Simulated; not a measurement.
**BeS (model cell, started as NiAs type): phonons and vibrational spectra**

Wanted: vibrations and spectra of BeS (model cell, started as NiAs type); the cell is already relaxed. After the zone centre comes a 3×3×2 q mesh on a 12×12×8 k mesh.

Method: DFT PBEsol, scalar-relativistic, plane waves, PAW; PAW set soft_1.

The structure was built from a prototype and need not be the compound's stable phase.

### 1. The structure

Symmetry: P6_3/mmc, No. 194, hexagonal system. Conventional cell: a = 3.271 Å, b = 3.271 Å, c = 5.207 Å, α = 90.00°, β = 90.00°, γ = 120.00°. Be has 6 S at 2.29 Å nearest. S has 6 Be at 2.29 Å nearest. Farther neighbours and most contacts between anions are not listed.

### 2. Zone-centre response

The cell comes from relaxations at this level that are not shown. The zone centre comes first: it holds the modes that light can see, as far as symmetry allows. The response to a homogeneous field gives the Born charges and the dielectric tensor, and its change with displacement the Raman tensors.

File input.yaml:

```yaml
crystal:
  lattice:
    - [3.2709862285, 3.0058e-06, 0.0]
    - [-1.6354957174, 2.8327556664, 0.0]
    - [0.0, 0.0, 5.2065966239]
  atoms:
    - { symbol: Be, position: [0.0, 0.0, 0.0] }
    - { symbol: Be, position: [0.0, 0.0, 0.5] }
    - { symbol: S, position: [0.3333333333, 0.6666666667, 0.25] }
    - { symbol: S, position: [0.6666666667, 0.3333333333, 0.75] }
kpoints:
  mp_grid: { grid: [12, 12, 8] }
hamiltonian:
  xc: pbesol
  pseudopotentials: { kind: paw, paw: { folder: soft_1 }, xc_functional: pbe }
scf:
  occupations: { method: fixed }
output:
  eigenvalues: true
phonons:
  method: dfpt
  dielectric: true
  rigid_motions: translations
  raman: true
```

Launch:

```
> dft run input.yaml --threads 4 --pin off --max-ram 10240MiB --backend cpu --events-out ev --progress --plain --runs-dir out
```

Numbers of over 12 decimals in the logs are rounded to 6 here.

Log:

```text
Engine: dft, aarch64-unknown-linux-gnu
Pseudopotentials: kind: paw
Pseudopotential: Be, paw, valence charge 2, recommended cutoff 420 eV (normal), soft_1/Be.paw
Pseudopotential: S, paw, valence charge 6, recommended cutoff 420 eV (normal), soft_1/S.paw
Functional definition: PBEsol
  exchange = pbesol_x
  correlation = pbesol_c
Crystal: 4 atoms, lattice volume = 48.244 Å³
Basis set: ecut = 420 eV, 965 PW (Γ), exchange–correlation on 48×48×72 points (8 copies of the dense FFT grid, shifted against one another)
Bands: 12, of which v1, the nominal top of the filled ones, is band 8 counted from 1 (7 counted from 0)
Symmetry: 24 space group operations
k-points: 320 of 1152 (irreducible under 2 space group operations, time reversal used)
Non-local potential: Be, projectors of the file, l = 0: 2, l = 1: 2, l = 2: 1
Non-local potential: S, projectors of the file, l = 0: 2, l = 1: 2, l = 2: 1
PAW form: soft (Blöchl's): semilocal exchange-correlation on the pseudo side does not see the compensation charge
PAW frozen core: Be, regenerated for the run's functional, and the local potential with it (the file was generated under x = pbe(κ = 0.804, μ = 0.219515), c = pbe(β = 0.066725))
PAW frozen core: S, regenerated for the run's functional, and the local potential with it (the file was generated under x = pbe(κ = 0.804, μ = 0.219515), c = pbe(β = 0.066725))
PAW one-centre angular grid: Be, 110 points (default); XC on 64 Gauss nodes
PAW one-centre angular grid: S, 110 points (default); XC on 64 Gauss nodes
Initial density: superposition of atomic densities (chi_scale 0.1, normalization cell, long waves kept (reshape's long-wave potential 0.00 eV rms))
Initial wavefunctions: pseudopotential atomic-orbital guess
Functional: x = pbesol(κ = 0.804, μ = 0.123457), c = pbesol(β = 0.046)
SCF iter   1: F=—  HF=-1953.173410 eV  |F-HF|=—  |Δ(HF+E_count)|=         —  Δρ=2.89e-2  dr2=3.33e-1  ethr=3.10e-3  ⟨swp⟩=4.8  Hψ=22654  notcnv=0  defer=443
preconditioner: auto → none  [insulator: Δε(μ)=1.573 eV  Ē_g=10.809 eV  n_scr=8 (ndim 8)  ℏωp=21.4 eV  f_vac=0.000  ε∞_Penn≈4.9]
SCF iter   2: F=—  HF=-1953.092757 eV  |F-HF|=—  |Δ(HF+E_count)|=   8.07e-2  Δρ=1.28e-2  dr2=5.04e-2  ethr=2.08e-3  ⟨swp⟩=1.3  Hψ=6819  notcnv=0  defer=422
SCF iter   3: F=—  HF=-1953.083134 eV  |F-HF|=—  |Δ(HF+E_count)|=   9.62e-3  Δρ=2.98e-3  dr2=4.74e-3  ethr=3.15e-4  ⟨swp⟩=2.7  Hψ=6362  notcnv=0  defer=633
SCF iter   4: F=—  HF=-1953.082043 eV  |F-HF|=—  |Δ(HF+E_count)|=   1.09e-3  Δρ=5.12e-4  dr2=8.28e-5  ethr=2.96e-5  ⟨swp⟩=2.2  Hψ=6501  notcnv=0  defer=636
SCF iter   5: F=—  HF=-1953.082046 eV  |F-HF|=—  |Δ(HF+E_count)|=   3.00e-6  Δρ=5.74e-5  dr2=2.14e-6  ethr=5.18e-7  ⟨swp⟩=2.1  Hψ=6277  notcnv=0  defer=576
SCF iter   6: F=—  HF=-1953.082045 eV  |F-HF|=—  |Δ(HF+E_count)|=   4.02e-7  Δρ=7.17e-6  dr2=1.36e-8  ethr=1.34e-8  ⟨swp⟩=2.4  Hψ=6579  notcnv=0  defer=37
SCF iter   7: F=—  HF=-1953.082045 eV  |F-HF|=—  |Δ(HF+E_count)|=  3.09e-10  Δρ=8.35e-7  dr2=2.74e-10  ethr=8.53e-11  ⟨swp⟩=2.5  Hψ=6611  notcnv=0  defer=38
SCF iter   8: F=-1953.082045 eV  HF=-1953.082045 eV  |F-HF|=9.09e-13  |Δ(HF+E_count)|=  1.77e-11  Δρ=4.79e-8  dr2=1.01e-12  ethr=1.00e-12  ⟨swp⟩=9.6  Hψ=28090  notcnv=0
SCF 1 converged in 8 iterations: F = -1953.082045 eV  dr2 = 1.01e-12
  greatest PAW one-centre occupation: 0.849 electrons in one spin orbital (limit 2), on the S atom at site 3 (counted from 0), in its partial waves of l = 0
DFPT response loops at Γ: preconditioner auto → Resta (q_TF=auto, 2.270 Å⁻¹)  ε∞=6.6 (no band partly filled); β = 1.00, the filter's whole step (`scf.mixing.beta` (0.50) is not read by the response loops at its default; to damp them type it under 1.00, their step now; it binds the ground state too); Broyden in place of MSR1
── the response to a field inside a basis, on 12×12×8 k-points: an SCF that follows is theirs, and a resumed run solves both again ──
Bands: 9, of which v1, the nominal top of the filled ones, is band 8 counted from 1 (7 counted from 0)
k-points: 168
Initial density: handed on by an earlier stage of this run
Initial wavefunctions: pseudopotential atomic-orbital guess (no wavefunctions were taken with the density)
Eigensolver: Dense (168 Hₖ)
SCF iter   1: F=—  HF=-1953.084429 eV  |F-HF|=—  |Δ(HF+E_count)|=         —  Δρ=1.12e-4  dr2=6.78e-7  ethr=1.00e-1
preconditioner: auto → none  [insulator: Δε(μ)=1.626 eV  Ē_g=9.398 eV  n_scr=8 (ndim 8)  ℏωp=21.4 eV  f_vac=0.000  ε∞_Penn≈6.2]
SCF iter   2: F=—  HF=-1953.084431 eV  |F-HF|=—  |Δ(HF+E_count)|=   1.87e-6  Δρ=5.71e-5  dr2=1.70e-7  ethr=4.24e-9
SCF iter   3: F=—  HF=-1953.084432 eV  |F-HF|=—  |Δ(HF+E_count)|=   6.53e-7  Δρ=3.59e-6  dr2=8.09e-9  ethr=1.06e-9
SCF iter   4: F=-1953.084432 eV  HF=-1953.084432 eV  |F-HF|=2.36e-11  |Δ(HF+E_count)|=   2.52e-9  Δρ=4.37e-7  dr2=2.37e-11  ethr=5.06e-11
SCF 1 converged in 4 iterations: F = -1953.084432 eV  dr2 = 2.37e-11
DFPT response loops at Γ: preconditioner auto → Resta (q_TF=auto, 2.270 Å⁻¹)  ε∞=6.1 (no band partly filled); β = 1.00, the filter's whole step (`scf.mixing.beta` (0.50) is not read by the response loops at its default; to damp them type it under 1.00, their step now; it binds the ground state too); Broyden in place of MSR1
DFPT response loops at Γ: mixed as the last ones told, above
SCF converged after 8 iterations
Free energy (F): -1953.082045 eV
Harris-Foulkes:  -1953.082045 eV  (|F-HF|=9.09e-13)
Internal energy: -1953.082045 eV  (E = F + TS)
E sigma→0 (E₀):  -1953.082045 eV
Fermi energy:    8.404637 eV
--- Per-component energies (eV) ---
  E_band       = 37.199479
  E_kinetic    = 254.525144
  E_local      = -159.557574  (includes V_loc(G=0)·N_el)
  E_nonlocal   = 75.797162
  E_hartree    = 48.581870
  E_xc         = -218.130939
  E_vxc        = -208.937161  (∫ρ·V_xc dr)
  E_paw        = -1297.249392  (= ΣΔE_a)
  E_vpaw       = -21.791832  (= ΣTr[D̂ρ^β])
  E_aug_tail   = -0.000001  (compensation charges beyond the density's cutoff)
  E_ewald      = -657.191278
  E_core_change = 0.142961  (= ΣΔE_core)
  E_smearing   = -0.000000  (= −TS)
  E_closure    = 0.000000  (closes the sum)
  Σ components = -1953.082045   (vs F -1953.082045, Δ=0.00e0)
--- Band table (eV; the first three rows and the last of 320) ---
  k-point 0: bands = [... 4 lower, 7.5672, 7.6013, 7.6013, 8.4046, 11.8016, 13.4061, 14.0924, 14.0924]
  k-point 1: bands = [... 4 lower, 7.5813, 7.6128, 7.6128, 7.9765, 11.8648, 13.4707, 13.9663, 13.9663]
  k-point 2: bands = [... 4 lower, 7.6166, 7.6166, 7.6405, 7.6405, 12.0513, 13.4240, 13.7060, 13.7060]
  k-point 319: bands = [... 4 lower, 3.4070, 3.4070, 7.1519, 7.1519, 12.4620, 12.4620, 13.6026, 13.6026]
--- Phonons (Γ-DFPT): 4 representative perturbations + reference, on 320 of 1152 k-points (Σ response iterations 12) ---
  k mesh reduced under 2 symmetry operations, with k and −k counted as one. Each operation leaves every solved perturbation unchanged. A smaller set is not considered because the run solves the response to a homogeneous field
  ASR residual: 3.903e-5 → 0.000e0 eV/Å²; symmetrization residual: 3.072e-5 eV/Å²
  ASR residual per site (eV/Å²): 3.90e-5 3.90e-5 3.31e-5 3.31e-5
  Γ frequencies (cm⁻¹): -176.60 -18.62 -18.62 0.00 0.00 0.00 256.46 256.46 280.96 280.96 349.39 595.36
  ε∞ (high-frequency dielectric tensor):
        8.994598    -0.000000     0.000000
       -0.000000     8.994598     0.000000
        0.000000     0.000000     9.928573
  softest optical mode at Γ: -176.60 cm⁻¹; the repairs (sum rule, projections) moved no ω² at Γ by more than (3.51 cm⁻¹)²
  Born effective charges Z* (e; rows j = field, columns β = displacement):
    site 0:
         2.62972   -0.00000   -0.00000
        -0.00000    2.62972    0.00000
        -0.00000    0.00000    2.83404
    site 1:
         2.62972   -0.00000    0.00000
        -0.00000    2.62972   -0.00000
         0.00000   -0.00000    2.83404
    site 2:
        -2.62972    0.00000    0.00000
         0.00000   -2.62972    0.00000
         0.00000   -0.00000   -2.83404
    site 3:
        -2.62972    0.00000    0.00000
         0.00000   -2.62972    0.00000
         0.00000   -0.00000   -2.83404
  Z* charge neutrality: 2.863e-3 e pre-enforcement
  solved inside a basis spanned on kpoints, on 12×12×8 k-points transformed towards the longest dipole: ε∞ is read to err by 4.7e-2, Z* by 2.6e-2 e (field_mesh: kpoints solves on kpoints); Z* is corrected for what the basis lacks
  Raman tensors (in the event stream and the table raman_tensors.tsv): an entry may err by 6.1e-2 Å², one of the second-order susceptibility by 2.2e-20 pm/V (basis, points and sum rule); their sum over the sites missed zero by 1.332e-15 Å² ahead of its enforcement
  optical modes at Γ without the LO–TO term, one row a degenerate level:
      ω (cm⁻¹)  modes    IR ((D/Å)²/amu)  static Raman (Å⁴/amu)  depolarisation
       -176.60      1            52.6815                 0.0000               —
        -18.62      2             0.0000                 0.0000               —
        256.46      2             0.0000                25.8482           0.750
        280.96      2            90.7184                 0.0000               —
        349.39      1             0.0000                 0.0000               —
        595.36      1             0.0000                 0.0000               —
  optical modes at Γ + LO–TO along q̂ = [1.0000, 0.0000, 0.0000]:
      ω (cm⁻¹)  modes    IR ((D/Å)²/amu)  static Raman (Å⁴/amu)  depolarisation
       -176.60      1            52.6815                 0.0000               —
        -18.62      2             0.0000                 0.0000               —
        256.46      2             0.0000                25.8482           0.750
        280.96      1            45.3592                 0.0000               —
        349.39      1             0.0000                 0.0000               —
        549.44      1            45.3592                 0.0000               —
        595.36      1             0.0000                 0.0000               —
  optical modes at Γ + LO–TO along q̂ = [0.0000, 1.0000, 0.0000]:
      ω (cm⁻¹)  modes    IR ((D/Å)²/amu)  static Raman (Å⁴/amu)  depolarisation
       -176.60      1            52.6815                 0.0000               —
        -18.62      2             0.0000                 0.0000               —
        256.46      2             0.0000                25.8482           0.750
        280.96      1            45.3592                 0.0000               —
        349.39      1             0.0000                 0.0000               —
        549.44      1            45.3592                 0.0000               —
        595.36      1             0.0000                 0.0000               —
  optical modes at Γ + LO–TO along q̂ = [0.0000, 0.0000, 1.0000]:
      ω (cm⁻¹)  modes    IR ((D/Å)²/amu)  static Raman (Å⁴/amu)  depolarisation
        -18.62      2             0.0000                 0.0000               —
        256.46      2             0.0000                25.8482           0.750
        280.96      2            90.7184                 0.0000               —
        349.39      1             0.0000                 0.0000               —
        450.99      1            52.6815                 0.0000               —
        595.36      1             0.0000                 0.0000               —
```

Wall time 98 s (4 threads of Arm Neoverse V2, shared host); peak memory 1.3 GiB; 6.4 min of CPU time.

In the SCF lines HF is the Harris–Foulkes energy and dr2 the Hartree energy of the density residual, in eV; the loop may stop once dr2 is under the threshold and the program's other checks hold. Hψ counts applications of the Hamiltonian.

Numbers from this step:

| Property | Result |
| --- | --- |
| gap on the k-mesh | 1.392 eV |
| volume per atom | 12.06 Å³ |
| sum-rule residual before enforcement | 3.90e-5 eV/Å² |
| miss of the charge sum rule | 0.002863 e |
| estimated error of the dielectric tensor | 0.04739 |
| estimated error of the Born charges | 0.02619 e |
| point group | 6/mmm |
| highest optical mode at the zone centre (no LO-TO term) | 595.4 cm⁻¹ |
| lowest optical zone-centre mode | -176.6 cm⁻¹ |
| mean high-frequency dielectric constant | 9.306 |
| largest Born charge (third of the trace) | 2.698 e |
| top of the zone-centre spectrum with the field | 595.4 cm⁻¹ |

Without the LO-TO term. Patterns of degenerate modes are one choice out of their space. Modes at Γ, with each element's share of the kinetic energy (negative means imaginary):

```csv
mode,frequency (cm⁻¹),symmetry,Be %,S %
1,-176.6,A2u,78,22
2,-18.6,E2u,100,0
3,-18.6,E2u,100,0
4,0.0,acoustic,22,78
5,0.0,acoustic,22,78
6,0.0,acoustic,22,78
7,256.5,E2g,0,100
8,256.5,E2g,0,100
9,281.0,E1u,78,22
10,281.0,E1u,78,22
11,349.4,B1g,0,100
12,595.4,B2u,100,0
```

Displacements in mode 1 (-176.6 cm⁻¹), the largest set to 1:
```
Be1  0.00  0.00  1.00
Be2  0.00  0.00  1.00
S3   0.00  0.00 -0.28
S4   0.00  0.00 -0.28
```

Displacements in mode 7 (256.5 cm⁻¹), the largest set to 1:
```
Be1  0.00  0.00  0.00
Be2  0.00  0.00  0.00
S3  -0.29  1.00  0.00
S4   0.29 -1.00  0.00
```

Optical modes at the zone centre, without and with the macroscopic field of the longitudinal modes; each column is sorted by frequency, so a row need not hold one and the same mode. Modes with and without the field, by row:

| rank among optical modes | no field (cm⁻¹) | q along (1, 0, 0) (cm⁻¹) | q along (0, 0, 1) (cm⁻¹) |
| --- | --- | --- | --- |
| 1 | -176.6 | -176.6 | -18.6 |
| 2 | -18.6 | -18.6 | -18.6 |
| 3 | -18.6 | -18.6 | 256.5 |
| 4 | 256.5 | 256.5 | 256.5 |
| 5 | 256.5 | 256.5 | 281 |
| 6 | 281 | 281 | 281 |
| 7 | 281 | 349.4 | 349.4 |
| 8 | 349.4 | 549.4 | 451 |
| 9 | 595.4 | 595.4 | 595.4 |

Born charge (rows field, columns displacement) (e), principal values of the symmetric part by kind of site:

```
atom  atoms with these values    low  middle   high   mean
 Be1                        2   2.63    2.63   2.83   2.70
  S3                        2  -2.83   -2.63  -2.63  -2.70
```

In full for S3:

```
-2.63  0.00  0.00
 0.00 -2.63  0.00
 0.00  0.00 -2.83
```

High-frequency dielectric tensor:

```
8.99 0.00 0.00
0.00 8.99 0.00
0.00 0.00 9.93
```

Transverse modes; imaginary modes are left out. Infrared lines, with heights relative to the strongest:

| position (cm⁻¹) | label | relative intensity |
| --- | --- | --- |
| 256 | E2g | 0.0 |
| 281 | E1u | 100 |
| 349 | B1g | 0.0 |
| 595 | B2u | 0.0 |

Activity x (w_L - w)^4 (n + 1)/w, 532 nm, 300 K; imaginary modes are left out; modes without the macroscopic field alone. Raman lines, with heights relative to the strongest:

| position (cm⁻¹) | label | relative intensity |
| --- | --- | --- |
| 256 | E2g | 100 |
| 281 | E1u | 0.0 |
| 349 | B1g | 0.0 |
| 595 | B2u | 0.0 |

Before it was imposed, the acoustic sum rule was missed by 3.9e-5 eV/Å² and the charge sum rule by 0.0029 e. Small misses are needed for a sound result but don't prove that mesh and cutoff are converged. The lowest optical mode is imaginary, 176.6i cm⁻¹, so the energy falls along it.

(Continued in part 2 of 2.)

[Logs are printed without paths, hosts, clocks, repeated set-up lines and the standing remarks that a program may print on its own settings, such as how far it seeks lower states.]

[Hosts, paths, dates, database ids (printed as entryN), source tags and the programs' standing remarks are cut or masked in the printed files.]
